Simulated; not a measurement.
# Ti-Zn-Zn-Ti stack of (111) layers: lattice stability ahead of a resistivity run

Question: is the lattice of Ti-Zn-Zn-Ti stack of (111) layers stable, and if so, what are its coupling constant and resistivity?

Method: DFT PBEsol, scalar-relativistic, plane waves, PAW; PAW set soft_1.

### Step 1. The starting structure

The cell holds 4 atoms: 2 Ti and 2 Zn. Its edges and angles: a = 2.776 Å, b = 2.776 Å, c = 17.800 Å, α = 90.0°, β = 90.0°, γ = 120.0°. Vacuum lies along c.

### Step 2. Relaxation

Lattice constant and positions set the bands and the force constants, so the cell is relaxed first.

Contents of input.yaml:

```yaml
crystal:
  lattice:
    - [2.77596, 0.0, 0.0]
    - [-1.38798, 2.40405, 0.0]
    - [0.0, 0.0, 17.79968]
  atoms:
    - { symbol: Ti, position: [0.0, 0.0, 0.30899432] }
    - { symbol: Zn, position: [0.33333333, 0.66666667, 0.43633144] }
    - { symbol: Zn, position: [0.66666667, 0.33333333, 0.56366856] }
    - { symbol: Ti, position: [0.0, 0.0, 0.69100568] }
  periodic: [true, true, false]
kpoints:
  mp_grid: { grid: [12, 12, 1] }
hamiltonian:
  xc: pbesol
  pseudopotentials: { kind: paw, paw: { folder: soft_1 }, xc_functional: pbe }
scf:
  occupations: { method: gaussian, width: 0.1 }
output:
  forces: true
  stress: true
  eigenvalues: true
relax:
  adjacent_minimum: "off"
  f_tol: 0.005
  max_steps: 80
  cell: { stress_2d_tol: 0.02 }
```

Command:

```console
> dft run input.yaml --threads 4 --pin off --max-ram 12288MiB --backend cpu --events-out ev --progress --plain --runs-dir out
```

Numbers of over 12 decimals in the logs are rounded to 6 here.

Output:

```text
Warning: crystal.periodic: the lattice vector that does not repeat stood 0.000° off the slab's normal, 17.800 Å along it as the deck builds it. The run solves the slab on a vector along the normal, 37.399 Å long, with every atom where it was (on the deck's vector they left 11.00 Å outside them, and the widest stretch free of ions among them is 2.27 Å). A fractional position that the run reports is one of the run's ce [...]
crystal.periodic: the lattice vector that does not repeat stood 0.000° off the slab's normal, 17.800 Å along it as the deck builds it. The run solves the slab on a vector along the normal, 37.399 Å long, with every atom where it was (on the deck's vector they left 11.00 Å outside them, and the widest stretch free of ions among them is 2.27 Å). A fractional position that the run reports is one of the run's cell, which [...]
Engine: dft, aarch64-unknown-linux-gnu
Pseudopotentials: kind: paw
Pseudopotential: Ti, paw, valence charge 12, recommended cutoff 420 eV (normal), soft_1/Ti.paw
Pseudopotential: Zn, paw, valence charge 12, recommended cutoff 420 eV (normal), soft_1/Zn.paw
Functional definition: PBEsol
  exchange = pbesol_x
  correlation = pbesol_c
Crystal: 4 atoms, lattice volume = 249.586 Å³
Basis set: ecut = 420 eV, 4925 PW (Γ), exchange–correlation on 40×40×500 points (8 copies of the dense FFT grid, shifted against one another)
Bands: 29, of which v1, the nominal top of the filled ones, is band 24 counted from 1 (23 counted from 0)
Symmetry: 12 space group operations
Space group: P-3m1 (ITA 164), of the structure as read, at distance tolerance 6.3e-5 Å
k-points: 19 of 144
Non-local potential: Ti, projectors of the file, l = 0: 3, l = 1: 2, l = 2: 3, l = 3: 1
Non-local potential: Zn, projectors of the file, l = 0: 2, l = 1: 2, l = 2: 3, l = 3: 1
PAW form: soft (Blöchl's): semilocal exchange-correlation on the pseudo side does not see the compensation charge
PAW frozen core: Ti, regenerated for the run's functional, and the local potential with it (the file was generated under x = pbe(κ = 0.804, μ = 0.219515), c = pbe(β = 0.066725))
PAW frozen core: Zn, regenerated for the run's functional, and the local potential with it (the file was generated under x = pbe(κ = 0.804, μ = 0.219515), c = pbe(β = 0.066725))
PAW one-centre angular grid: Ti, 590 points (default); XC on 64 Gauss nodes
PAW one-centre angular grid: Zn, 590 points (default); XC on 64 Gauss nodes
Initial density: superposition of atomic densities (neutral atoms: chi_scale 0, normalization atom)
Initial wavefunctions: pseudopotential atomic-orbital guess
Functional: x = pbesol(κ = 0.804, μ = 0.123457), c = pbesol(β = 0.046)
SCF iter   1: F=—  HF=-11510.935359 eV  |F-HF|=—  |Δ(HF+E_count)|=         —  Δρ=5.33e-2  dr2=2.49e1  ethr=3.10e-3  ⟨swp⟩=13.7  Hψ=4327  notcnv=0
preconditioner: auto → LDOS  [metal: Δε(μ)=0.049 eV  Ē_g=4.585 eV  σ=0.100 eV  W_gap=0.26  n_scr=24 (ndim 8)  ℏωp=13.3 eV  f_vac=0.687  D(μ)=5.60/eV (n_scr^D=22)  β→1.0]
SCF iter   2: F=—  HF=-11509.366693 eV  |F-HF|=—  |Δ(HF+E_count)|=    1.57e0  Δρ=5.45e-2  dr2=5.70e0  ethr=3.10e-3  ⟨swp⟩=4.9  Hψ=1741  notcnv=0  defer=3
SCF iter   3: F=—  HF=-11507.768051 eV  |F-HF|=—  |Δ(HF+E_count)|=    1.60e0  Δρ=1.47e-2  dr2=4.33e-1  ethr=3.10e-3  ⟨swp⟩=3.4  Hψ=1479  notcnv=0  defer=1
SCF iter   4: F=—  HF=-11507.668625 eV  |F-HF|=—  |Δ(HF+E_count)|=   9.94e-2  Δρ=4.48e-3  dr2=7.84e-2  ethr=9.01e-4  ⟨swp⟩=2.5  Hψ=1219  notcnv=0  defer=2
SCF iter   5: F=—  HF=-11507.658078 eV  |F-HF|=—  |Δ(HF+E_count)|=   1.05e-2  Δρ=1.44e-3  dr2=1.09e-2  ethr=1.63e-4  ⟨swp⟩=3.1  Hψ=1319  notcnv=0  defer=2
SCF iter   6: F=—  HF=-11507.659209 eV  |F-HF|=—  |Δ(HF+E_count)|=   1.13e-3  Δρ=6.50e-4  dr2=2.76e-3  ethr=2.26e-5  ⟨swp⟩=2.7  Hψ=906  notcnv=0  defer=2
SCF iter   7: F=—  HF=-11507.659113 eV  |F-HF|=—  |Δ(HF+E_count)|=   9.54e-5  Δρ=2.62e-4  dr2=4.01e-4  ethr=5.75e-6  ⟨swp⟩=3.5  Hψ=1019  notcnv=0  defer=2
SCF iter   8: F=—  HF=-11507.659309 eV  |F-HF|=—  |Δ(HF+E_count)|=   1.96e-4  Δρ=1.41e-4  dr2=6.36e-5  ethr=8.34e-7  ⟨swp⟩=3.5  Hψ=1166  notcnv=0  defer=2
SCF iter   9: F=—  HF=-11507.659298 eV  |F-HF|=—  |Δ(HF+E_count)|=   1.16e-5  Δρ=4.98e-5  dr2=1.11e-5  ethr=1.32e-7  ⟨swp⟩=3.3  Hψ=1172  notcnv=0  defer=2
SCF iter  10: F=—  HF=-11507.659307 eV  |F-HF|=—  |Δ(HF+E_count)|=   9.72e-6  Δρ=1.62e-5  dr2=9.67e-7  ethr=2.31e-8  ⟨swp⟩=3.2  Hψ=995  notcnv=0  defer=2
SCF iter  11: F=—  HF=-11507.659309 eV  |F-HF|=—  |Δ(HF+E_count)|=   1.50e-6  Δρ=1.13e-5  dr2=2.17e-7  ethr=2.02e-9  ⟨swp⟩=3.1  Hψ=1293  notcnv=0  defer=2
iter 12 did not close the SCF: its close was put off until two iterations running show no level that it waits for move by more than its bar (scf_convergence_deferred on its scf_iter line)
SCF iter  12: F=-11507.659309 eV  HF=-11507.659309 eV  |F-HF|=3.97e-8  |Δ(HF+E_count)|=   1.42e-7  Δρ=3.67e-6  dr2=2.66e-8  ethr=2.08e-10  ⟨swp⟩=11.3  Hψ=3524  notcnv=0
SCF iter  13: F=-11507.659309 eV  HF=-11507.659309 eV  |F-HF|=1.18e-8  |Δ(HF+E_count)|=   4.43e-8  Δρ=1.40e-6  dr2=3.84e-9  ethr=5.54e-11  ⟨swp⟩=3.4  Hψ=2251  notcnv=0
SCF 1 converged in 13 iterations: F = -11507.659309 eV  dr2 = 3.84e-9
  greatest PAW one-centre occupation: 0.999 electrons in one spin orbital (limit 2), on the Ti atom at site 3 (counted from 0), in its partial waves of l = 0
relax step   1: F+E_penalty+E_count = -11507.65930904 eV  Δ(F+E_penalty+E_count) = +0.000e0 eV  max|allowed force component| = 2.162e-1 eV/Å  Δτ_max = 0.0000 Å  P = -5.847 N/m  Ω = 249.586 Å³  fix = [c, alpha, beta]  reactions: c -0.000 N/m  (13 SCF iters, dr2 threshold 1.00e-7 eV, accepted)
Crystal: 4 atoms, lattice volume = 238.741 Å³
Basis set: ecut = 420 eV, 4715 PW (Γ), exchange–correlation on 40×40×500 points (8 copies of the dense FFT grid, shifted against one another)
Initial density: handed on by an earlier stage of this run
Initial wavefunctions: those handed on with the density
iter 1 solved again at ethr=5.71e-4 eV; its pass at ethr=3.10e-3 eV (dr2=2.74e-1 eV) is discarded
SCF iter   1: F=—  HF=-11507.757032 eV  |F-HF|=—  |Δ(HF+E_count)|=         —  Δρ=4.11e-3  dr2=2.71e-1  ethr=5.71e-4  ⟨swp⟩=1.9  Hψ=4294  notcnv=0
preconditioner: auto → LDOS  [metal: Δε(μ)=0.039 eV  Ē_g=6.522 eV  σ=0.100 eV  W_gap=0.21  n_scr=24 (ndim 8)  ℏωp=13.6 eV  f_vac=0.695  D(μ)=6.53/eV (n_scr^D=26)  β→1.0]
SCF iter   2: F=—  HF=-11507.745201 eV  |F-HF|=—  |Δ(HF+E_count)|=   1.18e-2  Δρ=4.36e-3  dr2=8.60e-2  ethr=5.64e-4  ⟨swp⟩=2.4  Hψ=974  notcnv=0
[...]
SCF iter   3: F=—  HF=-11507.741230 eV  |F-HF|=—  |Δ(HF+E_count)|=   5.59e-4  Δρ=2.94e-4  dr2=2.44e-4  ethr=3.52e-5  ⟨swp⟩=1.1  Hψ=704  notcnv=0
SCF iter   4: F=—  HF=-11507.741412 eV  |F-HF|=—  |Δ(HF+E_count)|=   1.83e-4  Δρ=3.19e-4  dr2=2.22e-4  ethr=5.08e-7  ⟨swp⟩=3.1  Hψ=1130  notcnv=0
SCF iter   5: F=—  HF=-11507.741376 eV  |F-HF|=—  |Δ(HF+E_count)|=   3.64e-5  Δρ=2.14e-4  dr2=7.51e-5  ethr=4.62e-7  ⟨swp⟩=3.1  Hψ=1024  notcnv=0
SCF iter   6: F=—  HF=-11507.741379 eV  |F-HF|=—  |Δ(HF+E_count)|=   3.52e-6  Δρ=1.96e-4  dr2=6.87e-5  ethr=1.56e-7  ⟨swp⟩=3.0  Hψ=1175  notcnv=0
SCF iter   7: F=—  HF=-11507.741367 eV  |F-HF|=—  |Δ(HF+E_count)|=   1.27e-5  Δρ=1.26e-4  dr2=2.61e-5  ethr=1.43e-7  ⟨swp⟩=2.4  Hψ=993  notcnv=0
SCF iter   8: F=—  HF=-11507.741359 eV  |F-HF|=—  |Δ(HF+E_count)|=   7.57e-6  Δρ=1.51e-5  dr2=1.80e-6  ethr=5.45e-8  ⟨swp⟩=3.1  Hψ=1150  notcnv=0
SCF iter   9: F=-11507.741359 eV  HF=-11507.741359 eV  |F-HF|=2.93e-7  |Δ(HF+E_count)|=   2.79e-8  Δρ=4.48e-6  dr2=6.20e-8  ethr=8.33e-10  ⟨swp⟩=12.1  Hψ=3654  notcnv=0
SCF 3 converged in 9 iterations: F = -11507.741359 eV  dr2 = 6.20e-8
relax step   3: F+E_penalty+E_count = -11507.74135934 eV  Δ(F+E_penalty+E_count) = -6.080e-3 eV  max|allowed force component| = 2.411e-2 eV/Å  Δτ_max = 0.0254 Å  P = +0.093 N/m  Ω = 234.515 Å³  energy of the carried Pulay correction = +1.467e-3 eV  fix = [c, alpha, beta]  reactions: c +0.000 N/m  (9 SCF iters, dr2 threshold 4.00e-7 eV, accepted)
[...]
relax step   4: F+E_penalty+E_count = -11507.74145006 eV  Δ(F+E_penalty+E_count) = -9.072e-5 eV  max|allowed force component| = 5.197e-3 eV/Å  Δτ_max = 0.0056 Å  P = +0.036 N/m  Ω = 234.785 Å³  energy of the carried Pulay correction = +1.440e-3 eV  fix = [c, alpha, beta]  reactions: c +0.000 N/m  (8 SCF iters, dr2 threshold 3.63e-8 eV, accepted)
[...]
relax step   5: F+E_penalty+E_count = -11507.74145374 eV  Δ(F+E_penalty+E_count) = -3.684e-6 eV  max|allowed force component| = 6.897e-5 eV/Å  Δτ_max = 0.0013 Å  P = -0.001 N/m  Ω = 234.823 Å³  energy of the carried Pulay correction = +1.436e-3 eV  fix = [c, alpha, beta]  reactions: c -0.000 N/m  (8 SCF iters, dr2 threshold 1.69e-9 eV, accepted)
Basis set: ecut = 420 eV, 4631 PW (Γ), exchange–correlation on 36×36×500 points (8 copies of the dense FFT grid, shifted against one another)
Initial wavefunctions: pseudopotential atomic-orbital guess (no wavefunctions were taken with the density)
iter 1 solved again at ethr=2.90e-7 eV; its pass at ethr=3.10e-3 eV (dr2=1.39e-4 eV) is discarded
SCF iter   1: F=—  HF=-11507.739902 eV  |F-HF|=—  |Δ(HF+E_count)|=         —  Δρ=7.58e-5  dr2=4.38e-6  ethr=2.90e-7  ⟨swp⟩=6.1  Hψ=6955  notcnv=0
preconditioner: auto → LDOS  [metal: Δε(μ)=0.007 eV  Ē_g=6.808 eV  σ=0.100 eV  W_gap=0.04  n_scr=24 (ndim 8)  ℏωp=13.7 eV  f_vac=0.695  D(μ)=6.87/eV (n_scr^D=26)  β→1.0]
SCF iter   2: F=—  HF=-11507.739841 eV  |F-HF|=—  |Δ(HF+E_count)|=   6.18e-5  Δρ=1.44e-4  dr2=4.21e-5  ethr=9.12e-9  ⟨swp⟩=3.4  Hψ=1406  notcnv=0
SCF iter   3: F=—  HF=-11507.739841 eV  |F-HF|=—  |Δ(HF+E_count)|=   1.66e-7  Δρ=1.57e-4  dr2=3.01e-5  ethr=9.12e-9  ⟨swp⟩=4.4  Hψ=1204  notcnv=0
SCF iter   4: F=—  HF=-11507.739830 eV  |F-HF|=—  |Δ(HF+E_count)|=   1.08e-5  Δρ=3.57e-5  dr2=1.77e-6  ethr=9.12e-9  ⟨swp⟩=2.8  Hψ=985  notcnv=0
SCF iter   5: F=—  HF=-11507.739830 eV  |F-HF|=—  |Δ(HF+E_count)|=   3.60e-7  Δρ=8.35e-6  dr2=9.13e-8  ethr=3.69e-9  ⟨swp⟩=2.4  Hψ=903  notcnv=0
SCF iter   6: F=—  HF=-11507.739830 eV  |F-HF|=—  |Δ(HF+E_count)|=   3.48e-9  Δρ=1.05e-6  dr2=4.14e-9  ethr=1.90e-10  ⟨swp⟩=3.2  Hψ=1078  notcnv=0
SCF iter   7: F=—  HF=-11507.739830 eV  |F-HF|=—  |Δ(HF+E_count)|=   4.67e-9  Δρ=2.07e-7  dr2=1.77e-10  ethr=8.62e-12  ⟨swp⟩=3.1  Hψ=1167  notcnv=0
SCF iter   8: F=—  HF=-11507.739830 eV  |F-HF|=—  |Δ(HF+E_count)|=   2.20e-9  Δρ=6.55e-8  dr2=2.49e-11  ethr=1.00e-12  ⟨swp⟩=2.8  Hψ=995  notcnv=0
SCF iter   9: F=—  HF=-11507.739830 eV  |F-HF|=—  |Δ(HF+E_count)|=  9.09e-11  Δρ=3.30e-8  dr2=1.08e-11  ethr=1.00e-12  ⟨swp⟩=1.5  Hψ=608  notcnv=0
SCF iter  10: F=-11507.739830 eV  HF=-11507.739830 eV  |F-HF|=1.47e-10  |Δ(HF+E_count)|=  1.47e-10  Δρ=3.22e-8  dr2=1.38e-12  ethr=1.00e-12  ⟨swp⟩=10.1  Hψ=4371  notcnv=0
SCF 6 converged in 10 iterations: F = -11507.739830 eV  dr2 = 1.38e-12
relax step   6: F+E_penalty+E_count = -11507.73982959 eV  Δ(F+E_penalty+E_count) = +1.624e-3 eV  max|allowed force component| = 8.218e-5 eV/Å  Δτ_max = 0.0000 Å  P = +0.012 N/m  Ω = 234.823 Å³  fix = [c, alpha, beta]  reactions: c +0.000 N/m  stress off target by 1.15e-2 N/m on what of the cell is left free  SCF on the basis re-selected at this cell (its energy is not comparable with the rows above)  (10 SCF iters)
basis re-selected at this cell: Δ(F+E_penalty+E_count) = +1.624e-3 eV, ΔP = +0.012 N/m vs the last step (what re-selecting the basis moved, of the pressure what is left beyond the Pulay correction that the steps carried, after the strain that the cell walked since its last selection, with what the two solves' SCF thresholds leave and, on support functions, any second-order correction that the steps lacked; it is no measure of the basis error at this ecutwfc). The dense FFT grid was sized anew with the basis: this SCF ran on 18×18×250 points, the steps before it on 20×20×250, so part of this shift can come from that change (see relax.cell in the input reference). [rest of the remark cut]
SCF converged after 10 iterations
Free energy (F): -11507.739830 eV
Harris-Foulkes:  -11507.739830 eV  (|F-HF|=1.47e-10)
Internal energy: -11507.705492 eV  (E = F + TS)
E sigma→0 (E₀):  -11507.722661 eV
Entropy (-TS):   -0.034337 eV (-8.584 meV/atom)
Fermi energy:    -4.851659 eV
--- Per-component energies (eV) ---
  E_band       = -1029.459070
  E_kinetic    = 864.092589
  E_local      = -216388.445565  (includes V_loc(G=0)·N_el)
  E_nonlocal   = 1759.977397
  E_hartree    = 107155.269220
  E_xc         = -387.174309
  E_vxc        = -394.219700  (∫ρ·V_xc dr)
  E_paw        = -5751.199487  (= ΣΔE_a)
  E_vpaw       = -1181.401644  (= ΣTr[D̂ρ^β])
  E_aug_tail   = -0.000709  (compensation charges beyond the density's cutoff)
  E_ewald      = 101237.901891
  E_core_change = 1.873481  (= ΣΔE_core)
  E_smearing   = -0.034337  (= −TS)
  E_closure    = -0.000000  (closes the sum)
  Σ components = -11507.739830   (vs F -11507.739830, Δ=0.00e0)
--- Forces (eV/Å), atoms counted from 1 ---
  atom   1  Ti    -0.00000000     0.00000000    -0.00008218
  atom   2  Zn     0.00000000     0.00000000     0.00005011
  atom   3  Zn    -0.00000000    -0.00000000    -0.00005011
  atom   4  Ti     0.00000000    -0.00000000     0.00008218
  max |Σ_I F_I| component: 0.00e0 eV/Å
--- 2D stress c σ (N/m, compression-positive) ---
        0.011517      -0.000000       0.000000
       -0.000000       0.011517       0.000000
        0.000000       0.000000       0.000000
  P = ½ c Tr σ = 0.0115 N/m
--- Band table (eV; the first three rows and the last of 19) ---
  k-point 0: bands = [... 20 lower, -9.5205, -7.9668, -6.4295, -5.0425, -5.0103, -3.7129, -3.7129, -3.7124, ... 1 higher]
  k-point 1: bands = [... 20 lower, -9.2331, -7.7632, -6.2727, -4.9691, -4.9553, -3.8944, -3.8933, -3.5331, ... 1 higher]
  k-point 2: bands = [... 20 lower, -8.4678, -7.2068, -5.9222, -4.8253, -4.8168, -4.2838, -4.2742, -3.0193, ... 1 higher]
  k-point 18: bands = [... 20 lower, -5.4998, -5.4998, -4.9223, -4.6646, -4.6646, -4.6335, -4.6335, -3.6949, ... 1 higher]
--- Relaxed structure (5 steps of the walk, 5 accepted, 1 SCFs on fresh bases) ---
  F+E_penalty+E_count = -11507.73982959 eV   max|allowed force component| = 8.218e-5 eV/Å   (the final SCF, on the basis selected at the relaxed cell)
  cell:  # Å, volume = 234.8231 Å³
    - [2.692607, 0.0, 0]
    - [-1.346304, 2.331866, 0]
    - [0, 0, 37.399360]
  atoms:
    - { symbol: Ti, position: [0, 0, 0.145998] }
    - { symbol: Zn, position: [0.333333, 0.666667, 0.208058] }
    - { symbol: Zn, position: [0.666667, 0.333333, 0.267878] }
    - { symbol: Ti, position: [0, 0, 0.329938] }
```

Wall time 36 s (4 threads of Arm Neoverse N1, shared host); peak memory 0.65 GiB; 2.3 min of CPU time.

The steps of the relaxation:

| step | energy less that of the first step (eV) | largest force component (eV/Å) | volume (Å³) |
| --- | --- | --- | --- |
| 1 | 0.0000 | 0.2162 | 249.59 |
| 2 | -0.0760 | 0.0502 | 238.74 |
| 3 | -0.0820 | 0.0241 | 234.52 |
| 4 | -0.0821 | 0.0052 | 234.78 |
| 5 | -0.0821 | 0.0001 | 234.82 |
| 6* | -0.0805 | 0.0001 | 234.82 |

Relaxation steps marked * repeat the geometry before them on a plane-wave basis chosen anew for their cell, so energy and pressure can jump there.

Forces are held to the 12 operations that the run works with; a distortion that breaks them can't arise in this run.

| cell as run | before | after | change |
| --- | --- | --- | --- |
| a (Å) | 2.776 | 2.693 | -3.0 % |
| b (Å) | 2.776 | 2.693 | -3.0 % |

The atoms that moved most (Å, along periodic axes as changes of fractional coordinates times the final cell, across vacuum about the mean position):

| atom | dx | dy | dz | length |
| --- | --- | --- | --- | --- |
| Ti4 | 0.000 | 0.000 | 0.040 | 0.040 |
| Ti1 | 0.000 | 0.000 | -0.040 | 0.040 |
| Zn3 | 0.000 | 0.000 | -0.015 | 0.015 |
| Zn2 | 0.000 | 0.000 | 0.015 | 0.015 |

Final coordinates:

```cif
data_structure
_symmetry_space_group_name_H-M 'P 1'
_symmetry_Int_Tables_number 1
_cell_length_a 2.6926
_cell_length_b 2.6926
_cell_length_c 37.3994
_cell_angle_alpha 90.000
_cell_angle_beta 90.000
_cell_angle_gamma 120.000
_cell_volume 234.82
loop_
_atom_site_label
_atom_site_type_symbol
_atom_site_fract_x
_atom_site_fract_y
_atom_site_fract_z
_atom_site_occupancy
Ti1 Ti 0.00000 0.00000 0.14600 1
Zn2 Zn 0.33333 0.66667 0.20806 1
Zn3 Zn 0.66667 0.33333 0.26788 1
Ti4 Ti 0.00000 0.00000 0.32994 1
```

This step gave:

```
metallic on mesh  : yes
gap on the k-mesh : 0 eV
```

The relaxation ends with a largest force component of 8.2e-5 eV/Å.

### Step 3. Tight relaxation

No force is left; the cell is relaxed once more with another smearing and tight thresholds.

input.yaml, the sections that differ from step 2:

```yaml
crystal:
  lattice:
    - [2.6926070454, 0.0, 0.0]
    - [-1.3463035227, 2.3318661038, 0.0]
    - [0.0, 0.0, 37.3993599287]
  atoms:
    - { symbol: Ti, position: [0.0, 0.0, 0.1459975876] }
    - { symbol: Zn, position: [0.3333333333, 0.6666666667, 0.2080576328] }
    - { symbol: Zn, position: [0.6666666667, 0.3333333333, 0.2678777852] }
    - { symbol: Ti, position: [0.0, 0.0, 0.3299378304] }
  periodic: [true, true, false]
scf:
  occupations: { method: methfessel_paxton, width: 0.2 }
relax:
  adjacent_minimum: "off"
  f_tol: 0.001
  max_steps: 60
  cell: { stress_2d_tol: 0.002 }
# kpoints, hamiltonian, output: as in step 2
```

Output:

```text
[the first part of the log is left out]
  E_aug_tail   = -0.000706  (compensation charges beyond the density's cutoff)
  E_ewald      = 101334.182311
  E_core_change = 1.873481  (= ΣΔE_core)
  E_smearing   = -0.014192  (= −TS)
  E_closure    = -0.000000  (closes the sum)
  Σ components = -11507.728716   (vs F -11507.728716, Δ=0.00e0)
--- Forces (eV/Å), atoms counted from 1 ---
  atom   1  Ti     0.00000000     0.00000000    -0.00035650
  atom   2  Zn    -0.00000000     0.00000000     0.00058640
[...]
0.000000      -0.000000       0.000000
  P = ½ c Tr σ = 0.0012 N/m
--- Band table (eV; the first three rows and the last of 19) ---
[...]
--- Relaxed structure (3 steps of the walk, 3 accepted, 1 SCFs on fresh bases) ---
[...]
cell:  # Å, volume = 234.5523 Å³
    - [2.691054, 0.0, 0]
    - [-1.345527, 2.330521, 0]
    - [0, 0, 37.3993599287]
  atoms:
    - { symbol: Ti, position: [0, 0, 0.145952] }
    - { symbol: Zn, position: [0.333333, 0.666667, 0.208036] }
    - { symbol: Zn, position: [0.666667, 0.333333, 0.267899] }
    - { symbol: Ti, position: [0, 0, 0.329983] }
```

Elapsed: 21 s, on 4 threads; peak memory 0.65 GiB; 82 s of CPU time.

Little changed from the start: no atom moved by 0.005 Å and no cell edge by 0.1 %.

(Continued in part 2 of 3.)

[Logs are printed without paths, hosts, clocks, repeated set-up lines and the standing remarks that a program may print on its own settings, such as how far it seeks lower states.]

[Hosts, paths, dates, database ids (printed as entryN), source tags and the programs' standing remarks are cut or masked in the printed files.]
